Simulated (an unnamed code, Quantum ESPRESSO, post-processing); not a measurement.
# Zr2CF2 MXene, 1 layer in a field-effect set-up, part 4 of 8

How rigid are the bands of Zr2CF2 MXene, 1 layer under field-effect doping?

Quantum ESPRESSO 7.5; plane-wave DFT, LDA, GBRV ultrasoft pseudopotentials; geometry by the unnamed code with PAW datasets.

So far. Step 3 (Self-consistent run: neutral sheet, no gate): The run needed 26 iterations to bring the estimated error under 1e-07 Ry. Step 6 (Band structure: neutral sheet, no gate): By band count these two levels touch or overlap: there is no gap, and they are no band edges.

### Step 7. SCF with pw.x: charge -0.0187 e against a gate

gate = .true. adds a charged plate at zgate that balances tot_charge; a barrier (block_1 to block_2, block_height) keeps the electrons off it, and dipfield leaves the far side free of field. Negative tot_charge adds electrons. The total energies that the log prints beside a gate are not used here.

File g1.in:

```
&control
  prefix = 'g1'
  outdir = './out'
  pseudo_dir = './pseudo'
  calculation = 'scf'
  tprnfor = .true.
  tefield = .true.
  dipfield = .true.
  gate = .true.
/
&system
  ibrav = 0
  nat = 5
  ntyp = 3
  ecutwfc = 40
  ecutrho = 200
  occupations = 'smearing'
  smearing = 'fd'
  degauss = 0.004
  edir = 3
  emaxpos = 0.206122
  eopreg = 0.01
  eamp = 0.0
  zgate = 0.218122
  block = .true.
  block_1 = 0.142907
  block_2 = 0.293336
  block_height = 2.0
  tot_charge = -0.0187
  nbnd = 27
/
&electrons
  conv_thr = 1e-07
  mixing_beta = 0.4
  electron_maxstep = 120
  mixing_mode = 'local-TF'
  startingpot = 'file'
/
ATOMIC_SPECIES
  F   18.9984  f_lda_v1.4.uspp.F.UPF
  Zr  91.2240  zr_lda_v1.uspp.F.UPF
  C   12.0110  c_lda_v1.2.uspp.F.UPF
CELL_PARAMETERS angstrom
  3.30349860062807 0.00000000000000 0.00000000000000
  -1.65174930031404 2.86091370951025 0.00000000000000
  0.00000000000000 0.00000000000000 26.59068240360000
ATOMIC_POSITIONS crystal
  F   0.333333333333 0.666666666667 0.403620283929
  Zr  0.666666666667 0.333333333333 0.453705234510
  C   0.000000000000 -0.000000000000 0.500000000222
  Zr  0.333333333333 0.666666666667 0.546294765250
  F   0.666666666667 0.333333333333 0.596379716089
K_POINTS automatic
  12 12 1 0 0 0
```

On the command line:

```bash
$ cp -r out/g0.save out/g1.save
$ OMP_NUM_THREADS=1 mpirun -n 4 pw.x -nk 4 -in g1.in > g1.out
```

Output:

```text
[banner, memory and clock lines left out]
Program PWSCF v.7.5 starts
[citation notice left out]

[...]
Message from routine setup:
[...]
bravais-lattice index     =            0
     lattice parameter (alat)  =       6.2427  a.u.
     unit-cell volume          =    1695.9185 (a.u.)^3
     number of atoms/cell      =            5
     number of atomic types    =            3
     number of electrons       =        42.02
     number of Kohn-Sham states=           27
     kinetic-energy cutoff     =      40.0000  Ry
     charge density cutoff     =     200.0000  Ry
     scf convergence threshold =      1.0E-07
     mixing beta               =       0.4000
     number of iterations used =            8  local-TF  mixing
     Exchange-correlation= SLA  PZ   NOGX NOGC
                           (   1   1   0   0   0   0   0)

[...]
PseudoPot. # 1 for F  read from file:
     ./pseudo/f_lda_v1.4.uspp.F.UPF
     Pseudo is Ultrasoft, Zval =  7.0
     Generated by new atomic code, or converted to UPF format
     Using radial grid of  799 points,  4 beta functions with:
                l(1) =   0
                l(2) =   0
                l(3) =   1
                l(4) =   1
     Q(r) pseudized with  8 coefficients,  rinner =    0.950   0.950   0.950

     PseudoPot. # 2 for Zr read from file:
     ./pseudo/zr_lda_v1.uspp.F.UPF
     Pseudo is Ultrasoft + core correction, Zval = 12.0
     Generated by new atomic code, or converted to UPF format
     Using radial grid of  887 points,  6 beta functions with:
                l(1) =   0
                l(2) =   0
                l(3) =   1
                l(4) =   1
                l(5) =   2
                l(6) =   2
     Q(r) pseudized with  6 coefficients,  rinner =    1.200   1.200   1.200
                                                       1.200   1.200

     PseudoPot. # 3 for C  read from file:
     ./pseudo/c_lda_v1.2.uspp.F.UPF
     Pseudo is Ultrasoft + core correction, Zval =  4.0
     Generated by new atomic code, or converted to UPF format
     Using radial grid of  721 points,  4 beta functions with:
                l(1) =   0
                l(2) =   0
                l(3) =   1
                l(4) =   1
     Q(r) pseudized with  8 coefficients,  rinner =    1.100   1.100   1.100

     atomic species   valence    mass     pseudopotential
     F                 7.00    18.99840     F ( 1.00)
     Zr               12.00    91.22400     Zr( 1.00)
     C                 4.00    12.01100     C ( 1.00)

      6 Sym. Ops. (no inversion) found

                                    s                        frac. trans.

      isym =  1     identity

 cryst.   s( 1) = (     1          0          0      )
                  (     0          1          0      )
                  (     0          0          1      )

 cart.    s( 1) = (  1.0000000 -0.0000000  0.0000000 )
                  (  0.0000000  1.0000000  0.0000000 )
                  (  0.0000000  0.0000000  1.0000000 )

      isym =  2     120 deg rotation - cryst. axis [0,0,1]

 cryst.   s( 2) = (     0          1          0      )
                  (    -1         -1          0      )
                  (     0          0          1      )

 cart.    s( 2) = ( -0.5000000 -0.8660254  0.0000000 )
                  (  0.8660254 -0.5000000  0.0000000 )
                  (  0.0000000  0.0000000  1.0000000 )

      isym =  3     120 deg rotation - cryst. axis [0,0,-1]

 cryst.   s( 3) = (    -1         -1          0      )
                  (     1          0          0      )
                  (     0          0          1      )

 cart.    s( 3) = ( -0.5000000  0.8660254  0.0000000 )
                  ( -0.8660254 -0.5000000  0.0000000 )
                  (  0.0000000  0.0000000  1.0000000 )

      isym =  4     inv. 180 deg rotation - cart. axis [1,0,0]

 cryst.   s( 4) = (    -1          0          0      )
                  (     1          1          0      )
                  (     0          0          1      )

 cart.    s( 4) = ( -1.0000000 -0.0000000  0.0000000 )
                  (  0.0000000  1.0000000  0.0000000 )
                  (  0.0000000  0.0000000  1.0000000 )

      isym =  5     inv. 180 deg rotation - cryst. axis [0,1,0]

 cryst.   s( 5) = (     1          1          0      )
                  (     0         -1          0      )
                  (     0          0          1      )

 cart.    s( 5) = (  0.5000000  0.8660254  0.0000000 )
                  (  0.8660254 -0.5000000  0.0000000 )
                  (  0.0000000  0.0000000  1.0000000 )

      isym =  6     inv. 180 deg rotation - cryst. axis [1,1,0]

 cryst.   s( 6) = (     0         -1          0      )
                  (    -1          0          0      )
                  (     0          0          1      )

 cart.    s( 6) = (  0.5000000 -0.8660254  0.0000000 )
                  ( -0.8660254 -0.5000000  0.0000000 )
                  (  0.0000000  0.0000000  1.0000000 )

[...]
number of k points=    19  Fermi-Dirac smearing, width (Ry)=  0.0040
[...]
Dense  grid:    80801 G-vectors     FFT dimensions: (  30,  30, 240)

     Smooth grid:    58067 G-vectors     FFT dimensions: (  25,  25, 216)

     Adding charged plate to compensate the charge of the system - add_gatefield
     see PRB 89, 245406 (2014), works only for 2D systems perpendicular to z
[...]
Dipole               -0.1710 Ry au,         -0.4346 Debye
[...]
total energy              =    -310.21111643 Ry
     estimated scf accuracy    <       0.00000057 Ry

     iteration # 13     ecut=    40.00 Ry     beta= 0.40
[...]
[...]
------------------
[...]
negative rho (up, down):  1.204E-01 0.000E+00

[...]
Dipole               -0.1712 Ry au,         -0.4352 Debye
[...]
total energy              =    -310.21111638 Ry
     estimated scf accuracy    <       0.00000014 Ry

     iteration # 14     ecut=    40.00 Ry     beta= 0.40
[...]
[...]
------------------
[...]
negative rho (up, down):  1.203E-01 0.000E+00

[...]
Dipole               -0.1714 Ry au,         -0.4357 Debye
[...]
total energy              =    -310.21111629 Ry
     estimated scf accuracy    <       0.00000013 Ry

     iteration # 15     ecut=    40.00 Ry     beta= 0.40
[...]
[...]
------------------
[...]
negative rho (up, down):  1.203E-01 0.000E+00

[...]
Dipole               -0.1715 Ry au,         -0.4360 Debye
[...]
End of self-consistent calculation

          k = 0.0000 0.0000 0.0000 (  7289 PWs)   bands (ev):

   -48.9898 -48.8832 -27.7515 -27.1757 -26.7966 -26.7966 -26.7104 -26.7104
   -24.4315 -24.2640 -10.5331  -7.3265  -6.7160  -6.7160  -6.5502  -6.5489
    -6.5489  -3.8856  -2.6774  -2.6774   0.5148   0.5148   0.7967   2.0538
     2.5042   2.9087   2.9087

     occupation numbers
     1.0000   1.0000   1.0000   1.0000   1.0000   1.0000   1.0000   1.0000
     1.0000   1.0000   1.0000   1.0000   1.0000   1.0000   1.0000   1.0000
     1.0000   1.0000   1.0000   1.0000   0.0540   0.0540   0.0003   0.0000
     0.0000   0.0000   0.0000

          k = 0.0000 0.0962 0.0000 (  7283 PWs)   bands (ev):

   -48.9831 -48.8797 -27.7232 -27.2031 -26.8221 -26.8134 -26.7807 -26.7148
   -24.4097 -24.2582 -10.4860  -7.2503  -6.8571  -6.7088  -6.6475  -6.5495
    -6.4077  -3.8129  -2.8666  -2.6928   0.2629   0.6612   0.8590   2.2250
     2.4063   2.7582   2.8687

     occupation numbers
     1.0000   1.0000   1.0000   1.0000   1.0000   1.0000   1.0000   1.0000
     1.0000   1.0000   1.0000   1.0000   1.0000   1.0000   1.0000   1.0000
     1.0000   1.0000   1.0000   1.0000   0.8537   0.0039   0.0001   0.0000
     0.0000   0.0000   0.0000

[...]
the Fermi energy is     0.3589 ev

!    total energy              =    -310.21111630 Ry
     estimated scf accuracy    <       0.00000001 Ry
     smearing contrib. (-TS)   =      -0.00097218 Ry
     internal energy E=F+TS    =    -310.21014412 Ry

     The total energy is F=E-TS. E is the sum of the following terms:
     one-electron contribution =   -3290.60071836 Ry
     hartree contribution      =    1649.27854524 Ry
     xc contribution           =     -57.46561957 Ry
     ewald contribution        =    1391.48733076 Ry
     electric field correction =       0.00021805 Ry
     gate field correction     =      -2.90990024 Ry

     convergence has been achieved in  15 iterations

     negative rho (up, down):  1.203E-01 0.000E+00

     Forces acting on atoms (cartesian axes, Ry/au):

     atom    1 type  1   force =     0.00000000    0.00000000    0.01939404
     atom    2 type  2   force =     0.00000000    0.00000000    0.00569604
     atom    3 type  3   force =     0.00000000    0.00000000   -0.00040830
     atom    4 type  2   force =     0.00000000    0.00000000    0.00007391
     atom    5 type  1   force =     0.00000000    0.00000000   -0.02475569
     The non-local contrib.  to forces
     atom    1 type  1   force =     0.00000000    0.00000000    0.85667148
     atom    2 type  2   force =     0.00000000    0.00000000    0.03162395
     atom    3 type  3   force =     0.00000000    0.00000000   -0.00192799
     atom    4 type  2   force =     0.00000000    0.00000000   -0.03096707
     atom    5 type  1   force =     0.00000000    0.00000000   -0.90050083
     The ionic contribution  to forces
     atom    1 type  1   force =     0.00000000   -0.00000000  -65.88320128
     atom    2 type  2   force =    -0.00000000    0.00000000  -54.74626907
     atom    3 type  3   force =     0.00000000   -0.00000000    0.00000007
     atom    4 type  2   force =     0.00000000   -0.00000000   54.74626898
     atom    5 type  1   force =    -0.00000000    0.00000000   65.88320131
     The local contribution  to forces
     atom    1 type  1   force =     0.00000000   -0.00000000   64.99726687
     atom    2 type  2   force =    -0.00000000    0.00000000   54.65912755
     atom    3 type  3   force =    -0.00000000   -0.00000000   -0.02079048
     atom    4 type  2   force =     0.00000000   -0.00000000  -54.78737293
     atom    5 type  1   force =    -0.00000000    0.00000000  -65.03686306
     The core correction contribution to forces
     atom    1 type  1   force =     0.00000000    0.00000000    0.00000000
     atom    2 type  2   force =     0.00000000   -0.00000000   -0.01359817
     atom    3 type  3   force =    -0.00000000   -0.00000000    0.00001884
     atom    4 type  2   force =    -0.00000000    0.00000000    0.01335749
     atom    5 type  1   force =     0.00000000    0.00000000    0.00000000
     The Hubbard contrib.    to forces
     atom    1 type  1   force =     0.00000000    0.00000000    0.00000000
     atom    2 type  2   force =     0.00000000    0.00000000    0.00000000
     atom    3 type  3   force =     0.00000000    0.00000000    0.00000000
     atom    4 type  2   force =     0.00000000    0.00000000    0.00000000
     atom    5 type  1   force =     0.00000000    0.00000000    0.00000000
     The SCF correction term to forces
     atom    1 type  1   force =    -0.00000000    0.00000000    0.00020976
     atom    2 type  2   force =     0.00000000   -0.00000000    0.00012522
     atom    3 type  3   force =    -0.00000000    0.00000000   -0.00002225
     atom    4 type  2   force =     0.00000000    0.00000000   -0.00042707
     atom    5 type  1   force =    -0.00000000    0.00000000   -0.00025069

     Gate contribution to forces:
     atom    1 type  1   force =     0.00000000   -0.00000000    0.03065674
     atom    2 type  2   force =     0.00000000   -0.00000000    0.04418502
     atom    3 type  3   force =     0.00000000   -0.00000000    0.01214967
     atom    4 type  2   force =     0.00000000   -0.00000000    0.02871297
     atom    5 type  1   force =     0.00000000   -0.00000000    0.01186709

     Total force =     0.031962     Total SCF correction =     0.000553

[...]
```

Read from the output:

```
Fermi energy : 0.3589 eV
```

The run needed 15 iterations to bring the estimated error under 1e-07 Ry.

### Step 8. Valence density

File g1.rho.in:

```
&inputpp
  prefix = 'g1'
  outdir = './out'
  filplot = 'g1.rho.dat'
  plot_num = 0
/
```

On the command line:

```bash
$ OMP_NUM_THREADS=1 mpirun -n 4 pp.x -in g1.rho.in > g1.rho.out
```

Numbers from this step:

| Quantity | Value |
| --- | --- |
| electrons by integration | 42.02 e |

The density integrates to 42.019 electrons, as the 42.02 of the input ask.

### Step 9. Electrostatic potential

The potential should show the barrier, the kink at the plate, the step of the dipole correction and a flat far side.

File g1.pot.in:

```
&inputpp
  prefix = 'g1'
  outdir = './out'
  filplot = 'g1.pot.dat'
  plot_num = 11
/
```

On the command line:

```bash
$ OMP_NUM_THREADS=1 mpirun -n 4 pp.x -in g1.pot.in > g1.pot.out
```

Output:

```text
[banner, memory and clock lines left out]
Program POST-PROC v.7.5 starts
[citation notice left out]

[...]
./out/g1.save/

[...]
negative rho (up, down):  1.203E-01 0.000E+00

     Adding external electric field

     Computed dipole along edir(3) :
        Dipole               -0.1715 Ry au,         -0.4360 Debye
        Dipole field         -0.0013 Ry au,

        Potential amp.        0.1265 Ry
        Total length         49.7466 bohr

     Calling punch_plot, plot_num =  11

     Adding external electric field

     Computed dipole along edir(3) :
        Dipole               -0.1715 Ry au,         -0.4360 Debye
        Dipole field         -0.0013 Ry au,

        Potential amp.        0.1265 Ry
        Total length         49.7466 bohr

     Writing data to file  g1.pot.dat
     Message from routine chdens:
     namelist plot not found or invalid, exiting
```

Electrostatic potential energy of an electron, with the sawtooth; zero at the Fermi level. Table of potential energy, planar mean by z:

| z (Å) | potential energy, planar mean (eV) |
| --- | --- |
| 0.0 | 4.37 |
| 0.5 | 4.37 |
| 1.0 | 4.37 |
| 1.5 | 4.37 |
| 2.0 | 4.37 |
| 2.5 | 4.37 |
| 3.0 | 4.37 |
| 3.5 | 4.37 |
| 4.0 | 24.5 |
| 4.5 | 31.6 |
| 5.0 | 31.6 |
| 5.5 | 31.3 |
| 6.0 | 29.9 |
| 6.5 | 30.1 |
| 7.0 | 30.3 |
| 7.5 | 30.5 |
| 8.0 | 3.42 |
| 8.5 | 3.60 |
| 9.0 | 3.76 |
| 9.5 | 3.79 |
| 10.0 | 2.93 |
| 10.5 | -3.61 |
| 11.0 | -6.55 |
| 11.5 | -12.0 |
| 12.0 | -25.4 |
| 12.5 | -15.9 |
| 13.0 | -7.99 |
| 13.5 | -8.39 |
| 14.0 | -13.1 |
| 14.5 | -25.7 |
| 15.0 | -14.9 |
| 15.5 | -6.14 |
| 16.0 | -4.92 |
| 16.5 | 2.69 |
| 17.0 | 4.14 |
| 17.5 | 4.34 |
| 18.0 | 4.37 |
| 18.5 | 4.37 |
| 19.0 | 4.37 |
| 19.5 | 4.37 |
| 20.0 | 4.37 |
| 20.5 | 4.37 |
| 21.0 | 4.37 |
| 21.5 | 4.37 |
| 22.0 | 4.37 |
| 22.5 | 4.37 |
| 23.0 | 4.37 |
| 23.5 | 4.37 |
| 24.0 | 4.37 |
| 24.5 | 4.37 |
| 25.0 | 4.37 |
| 25.5 | 4.37 |
| 26.0 | 4.37 |

### Step 10. Induced charge

The planar mean oscillates, so the rows of the table below give means over windows of 1 Å about each position, cut where the curve ends. Its maxima inside the range that stand out by 2 % of the span (Å: e/Å³): 10.2: 0.00111, 10.9: 8.2e-4, 12.0: 5.4e-4, 14.7: 3.0e-5. Its minima: 10.6: 4.7e-4, 11.3: 2.9e-4, 13.8: -7.1e-5.

Planar mean against z; means over each step:

| z (Å) | planar mean (e/Å³) |
| --- | --- |
| 6 | -6.8e-8 |
| 7 | -1.6e-6 |
| 8 | 3.2e-6 |
| 9 | 1.7e-4 |
| 10 | 8.4e-4 |
| 11 | 5.1e-4 |
| 12 | 3.9e-4 |
| 13 | 9.0e-5 |
| 14 | -3.9e-5 |
| 15 | 1.4e-5 |
| 16 | -7.6e-6 |
| 17 | 2.4e-6 |
| 18 | 2.2e-7 |
| 19 | -1.9e-9 |

The running integral, electrons below z by z:

z (Å), running integral, electrons below z (e/Å²) and a bar from the least value:
```
      6.5    0.00000 
      7.0    0.00000 
      7.5    0.00000 
      8.0    0.00000 
      8.5    0.00000 
      9.0    0.00004 #
      9.5    0.00020 ###
     10.0    0.00060 #########
     10.5    0.00104 ################
     11.0    0.00137 ####################
     11.5    0.00154 #######################
     12.0    0.00178 ###########################
     12.5    0.00193 #############################
     13.0    0.00199 ##############################
     13.5    0.00201 ##############################
     14.0    0.00198 ##############################
     14.5    0.00197 #############################
     15.0    0.00198 ##############################
     15.5    0.00198 ##############################
     16.0    0.00198 ##############################
     16.5    0.00198 ##############################
     17.0    0.00198 ##############################
     17.5    0.00198 ##############################
     18.0    0.00198 ##############################
     18.5    0.00198 ##############################
     19.0    0.00198 ##############################
     19.5    0.00198 ##############################
     20.0    0.00198 ##############################
     20.5    0.00198 ##############################
     21.0    0.00198 ##############################
     21.5    0.00198 ##############################
     22.0    0.00198 ##############################
     22.5    0.00198 ##############################
     23.0    0.00198 ##############################
     23.5    0.00198 ##############################
     24.0    0.00198 ##############################
     24.5    0.00198 ##############################
     25.0    0.00198 ##############################
     25.5    0.00198 ##############################
     26.0    0.00198 ##############################
```

(Continued in part 5 of 8.)

[Logs are printed without paths, hosts, clocks, repeated set-up lines and the standing remarks that a program may print on its own settings, such as how far it seeks lower states.]

[Hosts, paths, dates, database ids (printed as entryN), source tags and the programs' standing remarks are cut or masked in the printed files.]

[Maps of the electrostatic potential energy from the unnamed code leave out the sawtooth potential of an applied field or a dipole correction, so their vacuum need not be flat; planar profiles and work functions include it.]
